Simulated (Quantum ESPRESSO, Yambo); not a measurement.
# Quasiparticle gap of BiSCl (1T monolayer (Janus)) in Yambo, part 2 of 3

Aim: the G0W0 gap of BiSCl (1T monolayer (Janus)) on PBE with spin-orbit coupling, step by step.

Quantum ESPRESSO 7.5 and Yambo 5.3.0; PBE and many-body steps on it, plane waves. Known limits of the many-body steps: not at the basis limit.

So far. Step 2 (Ground state): The gap is indirect, with the least direct gap 0.25 eV higher. Step 3 (Bands along the symmetry lines): The gap is 1.271 eV, +0.002 eV from the run before at this level.

**4. Empty states on the mesh, 6×6×1 mesh, 268 bands**

Level of this step: DFT, PBE with spin-orbit coupling, plane waves, norm-conserving pseudopotentials (Quantum ESPRESSO).

The sums over transitions need many empty states on a uniform mesh; this step solves for them.

Contents of pw.in:

```
&control
  calculation = 'nscf'
  prefix = 'x'
  outdir = 'o'
  pseudo_dir = 'pseudo'
/
&system
  ibrav = 0
  nat = 3
  ntyp = 3
  ecutwfc = 76.0
  nbnd = 268
  force_symmorphic = .true.
  noncolin = .true.
  lspinorb = .true.
/
&electrons
  conv_thr = 1e-9
  electron_maxstep = 80
  diago_full_acc = .true.
  diago_thr_init = 5e-6
/
ATOMIC_SPECIES
  Bi 208.98 Bi.upf
  S 32.06 S.upf
  Cl 35.45 Cl.upf
CELL_PARAMETERS angstrom
  4.0666786881 -0.0000000000 0.0000000000
  -2.0333393440 3.5218470529 0.0000000000
  0.0000000000 0.0000000000 15.0000000000
ATOMIC_POSITIONS crystal
  Bi 0.0000000000 0.0000000000 0.5075045682
  S 0.3333333333 0.6666666667 0.6025945724
  Cl 0.6666666667 0.3333333333 0.3899008594
K_POINTS automatic
  6 6 1 0 0 0
```

On the command line:

```console
$ OMP_NUM_THREADS=1 mpirun -n 4 pw.x -nk 4 -in pw.in > pw.out
```

The log of the run:

```text
[banner, memory and clock lines left out]
Program PWSCF v.7.5 starts

     Atomic positions and unit cell read from directory:
     o/x.save/

     Message from routine setup:
     using ibrav=0 with symmetry is DISCOURAGED, use correct ibrav instead

     G-vector sticks info

     bravais-lattice index     =            0
     lattice parameter (alat)  =       7.6849  a.u.
     unit-cell volume          =    1449.7670 (a.u.)^3
     number of atoms/cell      =            3
     number of atomic types    =            3
     number of electrons       =        36.00
     number of Kohn-Sham states=          268
     kinetic-energy cutoff     =      76.0000  Ry
     charge density cutoff     =     304.0000  Ry
     Exchange-correlation= PBE
                           (   1   4   3   4   0   0   0)
     Non magnetic calculation with spin-orbit

     celldm(1)=   7.684909  celldm(2)=   0.000000  celldm(3)=   0.000000
     celldm(4)=   0.000000  celldm(5)=   0.000000  celldm(6)=   0.000000

     crystal axes: (cart. coord. in units of alat)
               a(1) = (   1.000000  -0.000000   0.000000 )
               a(2) = (  -0.500000   0.866025   0.000000 )
               a(3) = (   0.000000   0.000000   3.688514 )

     reciprocal axes: (cart. coord. in units 2 pi/alat)
               b(1) = (  1.000000  0.577350 -0.000000 )
               b(2) = (  0.000000  1.154701 -0.000000 )
               b(3) = ( -0.000000 -0.000000  0.271112 )
     Pseudo is Norm-conserving + core correction, Zval = 23.0
     Generated using ONCVPSP code by D. R. Hamann
     Using radial grid of 1562 points, 10 beta functions with:
     Pseudo is Norm-conserving + core correction, Zval =  6.0
     Generated using ONCVPSP code by D. R. Hamann
     Using radial grid of 1146 points, 10 beta functions with:
     Pseudo is Norm-conserving + core correction, Zval =  7.0
     Generated using ONCVPSP code by D. R. Hamann
     Using radial grid of 1028 points, 10 beta functions with:
     Bi               23.00   208.98000     Bi( 1.00)
     S                 6.00    32.06000     S ( 1.00)
     Cl                7.00    35.45000     Cl( 1.00)

      6 Sym. Ops. (no inversion) found

   Cartesian axes

     site n.     atom                  positions (alat units)
         1        Bi     tau(   1) = (   0.0000000   0.0000000   1.8719375  )
         2        S      tau(   2) = (  -0.0000000   0.5773503   2.2226783  )
         3        Cl     tau(   3) = (   0.5000000   0.2886751   1.4381547  )

     number of k points=     7
                       cart. coord. in units 2pi/alat
        k(    1) = (   0.0000000   0.0000000   0.0000000), wk =   0.0277778
        k(    2) = (   0.0000000   0.1924501   0.0000000), wk =   0.1666667
        k(    3) = (   0.0000000   0.3849002   0.0000000), wk =   0.1666667
        k(    4) = (   0.0000000  -0.5773503   0.0000000), wk =   0.0833333
        k(    5) = (   0.1666667   0.2886751   0.0000000), wk =   0.1666667
        k(    6) = (   0.1666667   0.4811252   0.0000000), wk =   0.3333333
        k(    7) = (   0.3333333   0.5773503   0.0000000), wk =   0.0555556

     Dense  grid:   129805 G-vectors     FFT dimensions: (  45,  45, 160)

     The potential is recalculated from file :
     o/x.save/charge-density

     Starting wfcs are   42 randomized atomic wfcs +  226 random wfcs

     Band Structure Calculation

     End of band structure calculation

          k = 0.0000 0.0000 0.0000 ( 16255 PWs)   bands (ev):

  -154.0555-154.0555-110.6447-110.6447 -86.0164 -86.0164 -86.0095 -86.0095
   -25.6437 -25.6437 -25.6410 -25.6410 -22.6678 -22.6678 -22.6562 -22.6562
   -22.6501 -22.6501 -16.1539 -16.1539 -14.3668 -14.3668  -9.7240  -9.7240
    -3.9152  -3.9152  -3.5551  -3.5551  -3.5123  -3.5123  -3.0435  -3.0435
[...]
[... 22 further rows ...]
[...]
39.6159  39.6159  39.6656  39.6658

          k = 0.0000 0.1925 0.0000 ( 16259 PWs)   bands (ev):

  -154.0555-154.0555-110.6447-110.6447 -86.0165 -86.0165 -86.0095 -86.0095
[...]
[... 22 further rows ...]
[...]
38.0412  38.0412  38.4054  38.4430

          k = 0.0000 0.3849 0.0000 ( 16194 PWs)   bands (ev):

  -154.0555-154.0555-110.6447-110.6447 -86.0165 -86.0165 -86.0096 -86.0096
[...]
12.0227  12.0421  12.5965  12.6277  13.1247  13.1280  13.5678  13.5768
     [... 22 further rows ...]
    36.5902  36.6016  36.9945  36.9946  37.0359  37.0424  37.3375  37.3504
    37.8145  37.8155  37.8555  37.8745

          k = 0.0000-0.5774 0.0000 ( 16200 PWs)   bands (ev):

     [... further k-points ...]

     highest occupied, lowest unoccupied level (ev):    -1.9683   -0.6692

     XML data file, pseudopotentials, collected wavefunctions
```

The job ended after 2.6 min (4 MPI ranks of Intel Xeon 6975P-C (Granite Rapids), shared host; peak memory 3.3 GiB; 10 min of CPU time).

This step gave:

* gap: 1.299 eV
* k of the valence top: 0, 0.1667, 0
* k of the conduction bottom: 0, 0, 0
* least direct gap: 1.575 eV
* k points computed: 7
* lowest point of the top converged band, above the valence top: 38.33 eV

On this mesh the gap is 1.299 eV. The earlier step found 1.268 eV, so this mesh misses an edge.

**5. Conversion and set-up**

This step: Yambo 5.3.0; conversion and set-up on PBE with spin-orbit coupling, plane waves, norm-conserving pseudopotentials.

The states are converted to the many-body program's format and the q mesh is built.

On the command line:

```console
$ (cd o/x.save; p2y > p2y.log; mv SAVE ../..); yambo > setup.log
```

The log of the run:

```text
 Yambo, version 5.3.0

 [02] CORE Variables Setup
 =========================

  [02.01] Unit cells
  ==================

  Cell kind             :  HCP
  Atoms in the cell     :  Bi  S  Cl
  number of Bi atoms    :  1
  number of S  atoms    :  1
  number of Cl atoms    :  1

  List of atomic masses
  Mass of Bi    :  208.9800
  Mass of S     :  32.06000
  Mass of Cl    :  35.45000

  List of atomic coordinates    : [cc]
  Bi1       :   0.00000   0.00000  14.38567  order 1
  S1       : -0.32125E-09   4.4369       17.081      order 2
  Cl1       :   3.84245   2.21844  11.05209  order 3

  Alat factors          :   7.68491   6.65533  28.34589 [a.u.]
  Direct lattice volume :   1449.77    [a.u.]
  Direct lattice vectors:  A[ 1 ]  A[ 2 ]  A[ 3 ]
   A[ 1 ]:  1.000000 -0.000000  0.000000  [iru]
   7.684909 -0.000000  0.000000  [cc]
   A[ 2 ]: -0.500000  1.000000  0.000000  [iru]
  -3.842454  6.655326  0.000000  [cc]
   A[ 3 ]:  0.000000  0.000000  1.000000  [iru]
    0.00000   0.00000  28.34589  [cc]

  Recip. lattice volume :  0.171097 [a.u.]
  Recip. lattice vectors:  B[ 1 ]  B[ 2 ]  B[ 3 ]
   B[ 1 ]:  1.000000  0.500000  0.000000  [iku]
   0.817600  0.472042 -0.000000  [cc]
   B[ 2 ]:  0.000000  1.000000  0.000000  [iku]
   0.000000  0.944084 -0.000000  [cc]
   B[ 3 ]:  0.000000  0.000000  1.000000  [iku]
  -0.000000 -0.000000  0.221661  [cc]

  [02.02] Symmetries
  ==================

  Inversion symmetry    : yes
  Spatial inversion     : no
  Inversion index       :   7
  K-space Time-reversal : yes
  Magnetic symmetries   : no
  Time-reversal derived K-space symmetries:   7  12
  Group table correct   : yes
  Symmetries units      :  [cc]

   [S  1]:   1.0000       0.0000       0.0000      0.48757E-16   1.0000       0.0000       0.0000       0.0000       1.0000
   [S  2]: -0.500000  0.866025  0.000000 -0.866025 -0.500000  0.000000  0.000000  0.000000  1.000000
   [S  3]: -0.500000 -0.866025  0.000000  0.866025 -0.500000  0.000000  0.000000  0.000000  1.000000
   [S  4]:  -1.0000       0.0000       0.0000      0.28394E-10   1.0000       0.0000       0.0000       0.0000       1.0000
   [S  5]:  0.500000  0.866025  0.000000  0.866025 -0.500000  0.000000  0.000000  0.000000  1.000000
   [S  6]:  0.500000 -0.866025  0.000000 -0.866025 -0.500000  0.000000  0.000000  0.000000  1.000000
   [S* 7]:  -1.0000      -0.0000      -0.0000     -0.48757E-16  -1.0000      -0.0000      -0.0000      -0.0000      -1.0000
   [S* 8]:  0.500000 -0.866025 -0.000000  0.866025  0.500000 -0.000000 -0.000000 -0.000000 -1.000000
   [S* 9]:  0.500000  0.866025 -0.000000 -0.866025  0.500000 -0.000000 -0.000000 -0.000000 -1.000000
   [S*10]:   1.0000      -0.0000      -0.0000     -0.28394E-10  -1.0000      -0.0000      -0.0000      -0.0000      -1.0000
   [S*11]: -0.500000 -0.866025 -0.000000 -0.866025  0.500000 -0.000000 -0.000000 -0.000000 -1.000000
[...]
K/Q-points units:
  rlu = crystal or reduced units; cc = cartesian coordinates; iku = interal k-units

  K [1]          [rlu]:  0.000000  0.000000  0.000000
         WF components:  16255
  K [2]          [rlu]:  0.000000  0.166667  0.000000
         WF components:  16259
  K [3]          [rlu]:  0.000000  0.333333  0.000000
         WF components:  16194
  K [4]          [rlu]:  0.000000 -0.500000  0.000000
         WF components:  16200
  K [5]          [rlu]:  0.166667  0.166667  0.000000
         WF components:  16199
  K [6]          [rlu]:  0.166667  0.333333  0.000000
         WF components:  16230
  K [7]          [rlu]:  0.333333  0.333333  0.000000
         WF components:  16224

  [02.05] Energies & Occupations
  ==============================

  [X] === General ===
  [X] Electronic Temperature                        :  0.000000  0.000000 [eV K]
  [X] Bosonic    Temperature                        :  0.000000  0.000000 [eV K]
  [X] Finite Temperature mode                       : no
  [X] El. density                                   :  0.16757E+24 [cm-3]
  [X] Fermi Level                                   : -1.968300 [eV]

  [X] === Gaps and Widths ===
  [X] Conduction Band Min                           :  1.299145 [eV]
  [X] Valence Band Max                              :  0.000000 [eV]
  [X] Filled Bands                                  :   36
  [X] Empty Bands                                   :   37  268
  [X] Direct Gap                                    :  1.574943 [eV]
  [X] Direct Gap localized at k                     :  1
  [X] Indirect Gap                                  :  1.299145 [eV]
  [X] Indirect Gap between kpts                     :  2  1
  [X] Last valence band width                       :  0.637515 [eV]
  [X] 1st conduction band width                     :  1.784656 [eV]

  E @ K [1]:  [eV]
  -152.0872 -152.0872 -108.6764 -108.6764  -84.0481  -84.0481  -84.0412  -84.0412
[...]
occ @ K [1]
[...]
E @ K [2]:  [eV]
[...]
occ @ K [2]
[...]
E @ K [3]:  [eV]
[...]
occ @ K [3]
[...]
E @ K [4]:  [eV]
[...]
occ @ K [4]
[...]
E @ K [5]:  [eV]
[...]
occ @ K [5]
[...]
E @ K [6]:  [eV]
[...]
occ @ K [6]
[...]
E @ K [7]:  [eV]
[...]
occ @ K [7]
[...]
0.000000  0.000000  0.000000  0.000000  0.000000  0.000000  0.000000  0.000000
   0.000000  0.000000  0.000000  0.000000  0.000000  0.000000  0.000000  0.000000

 [03] Transferred momenta grid and indexing
 ==========================================

 IBZ Q-points                                      :   7
 BZ  Q-points                                      :   36

 K/Q-points units:
 rlu = crystal or reduced units; cc = cartesian coordinates; iku = interal k-units

 Q [1]          [rlu]:  0.000000  0.000000  0.000000
 Q [2]          [rlu]:  0.93832E-17  0.16667       0.0000
 Q [3]          [rlu]:  0.18766E-16  0.33333       0.0000
 Q [4]          [rlu]: -0.28150E-16 -0.50000       0.0000
 Q [5]          [rlu]:  0.166667  0.166667  0.000000
 Q [6]          [rlu]:  0.166667  0.333333  0.000000
 Q [7]          [rlu]:  0.333333  0.333333  0.000000

  [03.01] X indexes
  =================

   [03.01.01] Sigma indexes
   ========================

 [06] Game Over & Game summary
```

(Continued in part 3 of 3.)

[Paths, hosts, dates, memory and timing lines, banners, echoed tables and standing remarks are left out of the program output.]

[Logs are printed without paths, hosts, clocks, repeated set-up lines and the standing remarks that a program may print on its own settings, such as how far it seeks lower states.]

[Runs of the session that timed out or met a known fault of the program may be left out.]

[Hosts, paths, dates, database ids (printed as entryN), source tags and the programs' standing remarks are cut or masked in the printed files.]
